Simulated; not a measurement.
**Ge3F2 (fluorine-terminated (110) film, 3 layers): the gap up the ladder of methods**

Wanted: a ladder of band gaps for Ge3F2 (fluorine-terminated (110) film, 3 layers), cheapest first.

Calculated with an electronic-structure code; density functionals, hybrids and G0W0, plane waves, PAW.

## (1) The structure

The cell holds 10 atoms: 6 Ge and 4 F. Cell: a = 4.001 Å, b = 5.658 Å, c = 36.800 Å, α = 90.0°, β = 90.0°, γ = 90.0°. It derives from Ge. Vacuum lies along c.

The structure was relaxed with PBEsol (ions only). The runs that relaxed it are not among those shown. The Coulomb interaction is cut off across the vacuum.

## (2) PBEsol on the 6×4×1 mesh

Levels along a band path, at the cheap level, show where the edges lie and whether the meshes to come will hold them.

This step: DFT, PBEsol, plane waves, PAW; PAW set soft_1.

input.yaml

```yaml
crystal:
  lattice:
    - [4.000810168, 0.0, 0.0]
    - [0.0, 5.658, 0.0]
    - [0.0, 0.0, 36.8]
  atoms:
    - { symbol: Ge, position: [0.0, 0.0031341128, 0.4458517281] }
    - { symbol: Ge, position: [0.0, 0.7493803981, 0.5] }
    - { symbol: Ge, position: [0.5, 0.5006196019, 0.5] }
    - { symbol: Ge, position: [0.5, 0.2468658872, 0.4458517281] }
    - { symbol: Ge, position: [0.0, 0.0031341128, 0.5541482719] }
    - { symbol: Ge, position: [0.5, 0.2468658872, 0.5541482719] }
    - { symbol: F, position: [0.0, 0.8189139309, 0.4079086255] }
    - { symbol: F, position: [0.5, 0.4310860691, 0.4079086255] }
    - { symbol: F, position: [0.0, 0.8189139309, 0.5920913745] }
    - { symbol: F, position: [0.5, 0.4310860691, 0.5920913745] }
  periodic: [true, true, false]
kpoints:
  mp_grid: { grid: [6, 4, 1] }
  band_path:
    path: [[0, 0, 0], [0.5, 0, 0], [0.5, 0.5, 0], [0, 0.5, 0], [0, 0, 0]]
    npoints: 10
hamiltonian:
  xc: pbesol
  pseudopotentials: { kind: paw, paw: { folder: soft_1 }, xc_functional: pbe }
scf:
  occupations: { method: fermi_dirac, width: 0.02 }
  n_extra_bands: 7
output:
  eigenvalues: true
  forces: true
  stress: true
  write_density: true
  write_potential: true
  elf: true
  volumetric_format: npy
```

Command:

```console
dft run input.yaml --threads 3 --pin off --max-ram 92160MiB --backend cuda --events-out ev --progress --plain --runs-dir out --devices 1 --max-vram 13GiB
```

Numbers of over 12 decimals in the logs are rounded to 6 here.

Log:

```text
scf.n_extra_bands = 7 over 56 filled bands (N_el = 112.0): the run solves 63 bands
GPUs: using 1 of 1 available (devices: 1).
Engine: dft, x86_64-unknown-linux-gnu
Pseudopotentials: kind: paw
Pseudopotential: Ge, paw, valence charge 14, recommended cutoff 420 eV (normal), soft_1/Ge.paw
Pseudopotential: F, paw, valence charge 7, recommended cutoff 420 eV (normal), soft_1/F.paw
Functional definition: PBEsol
  exchange = pbesol_x
  correlation = pbesol_c
device memory: the entry about to start is reckoned to put 6.9 GiB on a device that reports 37.5 GiB free (of which the cap on the GPU budget leaves the run 13.0 GiB)
GPU FFT provider: cuFFT
GPU libraries: cuBLAS 13.8.2, cuFFT 12.4.0, cuSOLVER 12.3.4
Crystal: 10 atoms, lattice volume = 833.026 Å³
Basis set: ecut = 420 eV, 16365 PW (Γ), exchange–correlation on 54×80×500 points (8 copies of the dense FFT grid, shifted against one another)
Bands: 63, of which v1, the nominal top of the filled ones, is band 56 counted from 1 (55 counted from 0)
Symmetry: 8 space group operations
Space group: Pmma (ITA 51), of the structure as read, at distance tolerance 9.4e-5 Å
k-points: 12 of 24
Non-local potential: Ge, projectors of the file, l = 0: 2, l = 1: 2, l = 2: 3, l = 3: 1
Non-local potential: F, projectors of the file, l = 0: 2, l = 1: 2, l = 2: 1
PAW form: soft (Blöchl's): semilocal exchange-correlation on the pseudo side does not see the compensation charge
PAW frozen core: Ge, regenerated for the run's functional, and the local potential with it (the file was generated under x = pbe(κ = 0.804, μ = 0.219515), c = pbe(β = 0.066725))
PAW frozen core: F, regenerated for the run's functional, and the local potential with it (the file was generated under x = pbe(κ = 0.804, μ = 0.219515), c = pbe(β = 0.066725))
PAW one-centre angular grid: Ge, 590 points (default); XC on 64 Gauss nodes
PAW one-centre angular grid: F, 110 points (default); XC on 64 Gauss nodes
Initial density: superposition of atomic densities (neutral atoms: chi_scale 0, normalization atom)
Initial wavefunctions: pseudopotential atomic-orbital guess
GPU buffer pool allocated for 270000 grid points (all kernels)
GPU transforms: local potential and band sums: pruned to the plane-wave sphere, on 27×40×250
Functional: x = pbesol(κ = 0.804, μ = 0.123457), c = pbesol(β = 0.046)
SCF iter   1: F=—  HF=-28724.861541 eV  |F-HF|=—  |Δ(HF+E_count)|=         —  Δρ=3.64e-2  dr2=1.10e1  ethr=3.10e-3  ⟨swp⟩=10.0  Hψ=3842  notcnv=0
preconditioner: auto → Resta (q_TF=auto, 1.953 Å⁻¹)  ε∞=1.5  [insulator: Δε(μ)=0.505 eV  Ē_g=20.120 eV  σ=0.020 eV  W_gap=1.00  n_scr=98 (ndim 8)  ℏωp=13.6 eV  f_vac=0.752  D(μ)=0.00/eV (n_scr^D=0)  ε∞_Penn≈1.5  vacuum switching on, ρ_ref=2.9e-2 e/Å³]
SCF iter   2: F=—  HF=-28723.148155 eV  |F-HF|=—  |Δ(HF+E_count)|=    1.71e0  Δρ=3.04e-2  dr2=5.59e0  ethr=3.10e-3  ⟨swp⟩=4.8  Hψ=1563  notcnv=0  defer=22
SCF iter   3: F=—  HF=-28722.191095 eV  |F-HF|=—  |Δ(HF+E_count)|=   9.57e-1  Δρ=9.39e-3  dr2=6.50e-1  ethr=3.10e-3  ⟨swp⟩=3.6  Hψ=1400  notcnv=0  defer=24
SCF iter   4: F=—  HF=-28722.101665 eV  |F-HF|=—  |Δ(HF+E_count)|=   8.94e-2  Δρ=3.00e-3  dr2=1.07e-1  ethr=5.81e-4  ⟨swp⟩=3.9  Hψ=1388  notcnv=0  defer=22
SCF iter   5: F=—  HF=-28722.086529 eV  |F-HF|=—  |Δ(HF+E_count)|=   1.51e-2  Δρ=1.04e-3  dr2=1.19e-2  ethr=9.58e-5  ⟨swp⟩=3.9  Hψ=1179  notcnv=0  defer=22
SCF iter   6: F=—  HF=-28722.084508 eV  |F-HF|=—  |Δ(HF+E_count)|=   2.02e-3  Δρ=2.44e-4  dr2=3.60e-4  ethr=1.06e-5  ⟨swp⟩=3.1  Hψ=1307  notcnv=0  defer=22
SCF iter   7: F=—  HF=-28722.084471 eV  |F-HF|=—  |Δ(HF+E_count)|=   3.67e-5  Δρ=9.79e-5  dr2=9.09e-5  ethr=3.21e-7  ⟨swp⟩=3.2  Hψ=1350  notcnv=0  defer=22
SCF iter   8: F=—  HF=-28722.084811 eV  |F-HF|=—  |Δ(HF+E_count)|=   3.40e-4  Δρ=1.30e-5  dr2=1.55e-6  ethr=8.12e-8  ⟨swp⟩=2.4  Hψ=981  notcnv=0  defer=22
SCF iter   9: F=-28722.084811 eV  HF=-28722.084811 eV  |F-HF|=2.16e-8  |Δ(HF+E_count)|=   9.76e-8  Δρ=2.95e-6  dr2=3.20e-8  ethr=8.93e-11  ⟨swp⟩=23.2  Hψ=9430  notcnv=0
SCF 1 converged in 9 iterations: F = -28722.084811 eV  dr2 = 3.20e-8
  Residual-converged pass: ⟨swp⟩=1.2  Hψ=825  notcnv=0  max |occ|·‖R‖ = 7.0e-9 eV (tolerance 1.0e-8 eV)  dr2=3.20e-8  dr2_onsite=1.04e-8  max |Δocc| = 9.8e-18
[...]
device memory: the entry about to start is reckoned to put 5.1 GiB on a device that reports 42.5 GiB free (of which the cap on the GPU budget leaves the run 13.0 GiB)
NSCF: frozen V_eff on 41 k-points
WARN: The output density's exchange-correlation potential varies sharply where the density is thin. Do not read a vacuum level from v_tot or v_xc, or from such a field of the output density. On a cell that repeats whose density bears no net charge and no dipole along the vacuum's axis use v_es (v_loc + v_h of the components); under efield.dipole_correction with no amplitude use v_es + v_field, which holds any externa [...]
SCF converged after 9 iterations
Free energy (F): -28722.084811 eV
Harris-Foulkes:  -28722.084811 eV  (|F-HF|=2.16e-8)
Internal energy: -28722.084811 eV  (E = F + TS)
E sigma→0 (E₀):  -28722.084811 eV
Entropy (-TS):   -0.000000 eV (-0.000 meV/atom)
Fermi energy:    -6.493201 eV
--- Per-component energies (eV) ---
  E_band       = -2656.137538
  E_kinetic    = 1341.990028
  E_local      = -348733.576463  (includes V_loc(G=0)·N_el)
  E_nonlocal   = 1672.262980
  E_hartree    = 172945.038004
  E_xc         = -725.719404
  E_vxc        = -776.898741  (∫ρ·V_xc dr)
  E_paw        = -12632.062420  (= ΣΔE_a)
  E_vpaw       = -2049.996558  (= ΣTr[D̂ρ^β])
  E_aug_tail   = 0.002904  (compensation charges beyond the density's cutoff)
  E_ewald      = 157404.302163
  E_core_change = 5.677397  (= ΣΔE_core)
  E_smearing   = -0.000000  (= −TS)
  E_closure    = 0.000000  (closes the sum)
  Σ components = -28722.084811   (vs F -28722.084811, Δ=0.00e0)
--- Forces (eV/Å), atoms counted from 1 ---
  atom   1  Ge    -0.00000000    -0.00434100     0.00051869
  atom   2  Ge    -0.00000000     0.00358689    -0.00000000
  atom   3  Ge     0.00000000    -0.00358689     0.00000000
  atom   4  Ge     0.00000000     0.00434100     0.00051869
  atom   5  Ge    -0.00000000    -0.00434100    -0.00051869
  atom   6  Ge     0.00000000     0.00434100    -0.00051869
  atom   7  F     -0.00000000    -0.00054717    -0.00165421
  atom   8  F      0.00000000     0.00054717    -0.00165421
  atom   9  F     -0.00000000    -0.00054717     0.00165421
  atom  10  F      0.00000000     0.00054717     0.00165421
  max |Σ_I F_I| component: 1.08e-19 eV/Å
--- 2D stress c σ (N/m, compression-positive) ---
        2.468215      -0.000000       0.000000
       -0.000000       0.641517       0.000000
        0.000000       0.000000       0.000000
  P = ½ c Tr σ = 1.5549 N/m
--- Band table (eV; the first three rows and the last of 12) ---
  k-point 0: bands = [... 52 lower, -8.9410, -8.5661, -7.5463, -6.7891, -5.8454, -5.5659, -5.0100, -4.6423, ... 3 higher]
  k-point 1: bands = [... 52 lower, -8.7417, -8.3139, -7.5073, -7.2605, -6.1759, -5.2364, -5.2256, -4.3365, ... 3 higher]
  k-point 2: bands = [... 52 lower, -8.3532, -7.8685, -7.6219, -7.4681, -6.1743, -5.5424, -5.0362, -4.1344, ... 3 higher]
  k-point 11: bands = [... 52 lower, -8.8097, -8.8097, -8.7033, -8.7033, -5.2587, -5.2587, -3.3545, -3.3545, ... 3 higher]
```

It took 10 s on 1 × NVIDIA H100 80GB HBM3 (shared by 6 runs) with 3 threads of AMD EPYC 7R13 (Zen 3), shared host; peak memory 1.4 GiB; 14 s of CPU time.

Numbers from this step:

```
filled bands                    : 56
gap                             : 0.5809 eV
valence top at                  : Γ
conduction bottom at            : k = (0.000, 0.350, 0.000)
least direct gap                : 0.9390 eV
cell height                     : 36.8 Å
thickness between outer atoms   : 6.778 Å
ionisation potential (top face) : 6.789 eV
electron affinity (top face)    : 6.208 eV
```

The gap is indirect, with the least direct gap 0.36 eV higher.

## (3) PBEsol+SOC on the 6×4×1 mesh

The many-body steps leave out spin-orbit coupling, so its effect is taken from a two-component run, with twice the bands.

This step: DFT, PBEsol with spin-orbit coupling, plane waves, PAW; PAW set soft_1.

input.yaml: that of step 2 with these lines changed.

```diff
@@ -20,10 +20,19 @@
   band_path:
-    path: [[0, 0, 0], [0.5, 0, 0], [0.5, 0.5, 0], [0, 0.5, 0], [0, 0, 0]]
-    npoints: 10
+    path:
+      - [0.0, 0.0, 0.0]
+      - [0.5, 0.0, 0.0]
+      - [0.5, 0.5, 0.0]
+      - [0.0, 0.5, 0.0]
+      - [0.0, 0.35, 0.0]
+      - [0.0, 0.1, 0.0]
+    npoints: 1
 hamiltonian:
   xc: pbesol
-  pseudopotentials: { kind: paw, paw: { folder: soft_1 }, xc_functional: pbe }
+  pseudopotentials: { kind: paw_fr, paw: { folder: soft_1 }, xc_functional: pbe }
 scf:
   occupations: { method: fermi_dirac, width: 0.02 }
-  n_extra_bands: 7
+  n_extra_bands: 14
+magnetization:
+  noncollinear: true
+  spin_orbit: true
 output:
```

Log:

```text
[...]
GPUs: using 1 of 1 available (devices: 1).
[...]
non-collinear run that drives no moment, with spin-orbit: no starting moment large enough to seed its density (crystal.atoms[].spin), no starting occupations that ask for one, no magnetisation constraint and no magnetic field, so the semilocal B_xc is pinned to zero
[...]
GPU FFT provider: cuFFT
GPU libraries: cuBLAS 13.8.2, cuFFT 12.4.0, cuSOLVER 12.3.4
Crystal: 10 atoms, lattice volume = 833.026 Å³
Basis set: ecut = 420 eV, 16365 PW (Γ), exchange–correlation on 54×80×500 points (8 copies of the dense FFT grid, shifted against one another)
Bands: 126, of which v1, the nominal top of the filled ones, is band 112 counted from 1 (111 counted from 0)
Symmetry: 8 space group operations + 8 with time reversal
[...]
k-points: 12 of 24
[...]
atom   6  Ge     0.00000000     0.00376049    -0.00151993
  atom   7  F     -0.00000000    -0.00006652    -0.00102125
  atom   8  F      0.00000000     0.00006652    -0.00102125
  atom   9  F     -0.00000000    -0.00006652     0.00102125
  atom  10  F      0.00000000     0.00006652     0.00102125
  max |Σ_I F_I| component: 8.67e-19 eV/Å
--- 2D stress c σ (N/m, compression-positive) ---
        2.452804      -0.000000       0.000000
       -0.000000       0.629640       0.000000
        0.000000       0.000000       0.000000
  P = ½ c Tr σ = 1.5412 N/m
--- Band table (eV; the first three rows and the last of 12) ---
  k-point 0: bands = [... 108 lower, -7.5468, -7.5468, -6.7887, -6.7887, -5.8429, -5.8429, -5.5649, -5.5649, ... 10 higher]
  k-point 1: bands = [... 108 lower, -7.5058, -7.5058, -7.2594, -7.2594, -6.1742, -6.1742, -5.2416, -5.2416, ... 10 higher]
  k-point 2: bands = [... 108 lower, -7.6376, -7.6376, -7.4523, -7.4523, -6.1734, -6.1734, -5.5417, -5.5417, ... 10 higher]
  k-point 11: bands = [... 108 lower, -8.6862, -8.6862, -8.6862, -8.6862, -5.2581, -5.2581, -5.2581, -5.2581, ... 10 higher]
[key lines of the parts left out:]
SCF converged after 9 iterations
Magnetization: |M| = 0.0000 μB,  M = (+0.0000, +0.0000, +0.0000) μB
Free energy (F): -28722.656268 eV
Fermi energy:    -6.492292 eV
```

Run time: 12 s. Hardware: 1 × NVIDIA H100 80GB HBM3 (shared by 6 runs) with 3 threads; peak memory 2.3 GiB.

This step gave:

```yaml
gap: 0.5818 eV
valence_top_at: Γ
conduction_bottom_at: k = (0.000, 0.350, 0.000)
least_direct_gap: 0.9409 eV
cell_height: 36.8 Å
thickness_between_outer_atoms: 6.778 Å
ionisation_potential_top_face: 6.789 eV
electron_affinity_top_face: 6.207 eV
```

The gap is that of PBEsol.

## (4) HSE06 on the 6×4×1 mesh

The screened hybrid is the usual rung above semilocal functionals: a quarter of exact exchange, cut off beyond a few ångström.

This step: DFT, HSE06, plane waves, PAW; PAW set soft_1.

input.yaml: that of step 3 with these lines changed.

```diff
@@ -29,17 +29,8 @@
 hamiltonian:
-  xc: pbesol
-  pseudopotentials: { kind: paw_fr, paw: { folder: soft_1 }, xc_functional: pbe }
+  xc: hse06
+  pseudopotentials: { kind: paw, paw: { folder: soft_1 } }
 scf:
-  occupations: { method: fermi_dirac, width: 0.02 }
-  n_extra_bands: 14
-magnetization:
-  noncollinear: true
-  spin_orbit: true
+  occupations: { method: fixed }
+  n_extra_bands: 7
 output:
   eigenvalues: true
-  forces: true
-  stress: true
-  write_density: true
-  write_potential: true
-  elf: true
-  volumetric_format: npy
```

Log:

```text
[...]
GPUs: using 1 of 1 available (devices: 1).
[...]
davidson cushion auto → on  (no smearing: the cushion is to keep the highest requested band from converging to the state above it; pin scf.eigensolver.cushion to override)
[...]
GPU FFT provider: cuFFT
GPU libraries: cuBLAS 13.8.2, cuFFT 12.4.0, cuSOLVER 12.3.4
Crystal: 10 atoms, lattice volume = 833.026 Å³
Basis set: ecut = 420 eV, 16365 PW (Γ)
[...]
k-point 0: bands = [... 52 lower, -9.7769, -9.2322, -8.2913, -7.3989, -5.5096, -5.4628, -4.8103, -4.4615, ... 3 higher]
  k-point 1: bands = [... 52 lower, -9.5421, -9.0855, -8.2567, -7.9146, -5.9684, -5.1033, -5.0613, -4.0917, ... 3 higher]
  k-point 2: bands = [... 52 lower, -9.0396, -8.6494, -8.3490, -8.2219, -6.0485, -5.3458, -4.8943, -3.7727, ... 3 higher]
  k-point 11: bands = [... 52 lower, -9.7017, -9.7017, -9.4691, -9.4691, -5.0595, -5.0595, -3.0905, -3.0905, ... 3 higher]
  the weakly bound empty levels are not read free of the cell's end (exact_exchange)
[key lines of the parts left out:]
Free energy (F): -29007.059830 eV
Fermi energy:    -7.398868 eV
```

Elapsed: 87 s, on 1 × NVIDIA H100 80GB HBM3 (shared by 6 runs) with 3 threads; peak memory 2.7 GiB; 2.7 min of CPU time.

Numbers from this step:

* gap: 1.349 eV
* valence top at: Γ
* conduction bottom at: k = (0.000, 0.350, 0.000)
* least direct gap: 1.866 eV
* ionisation potential (top face): 7.399 eV
* electron affinity (top face): 6.050 eV

The gap stands +0.77 eV against PBEsol.

[end of part 1 of 2]

[Paths, hosts, dates, memory and timing lines, banners, echoed tables and standing remarks are left out of the program output.]

[Logs are printed without paths, hosts, clocks, repeated set-up lines and the standing remarks that a program may print on its own settings, such as how far it seeks lower states.]

[Runs of the session that timed out or met a known fault of the program may be left out.]

[Cells called generated may have been cut or substituted from an entry of the Crystallography Open Database or the Materials Project.]

[Hosts, paths, dates, database ids (printed as entryN), source tags and the programs' standing remarks are cut or masked in the printed files.]
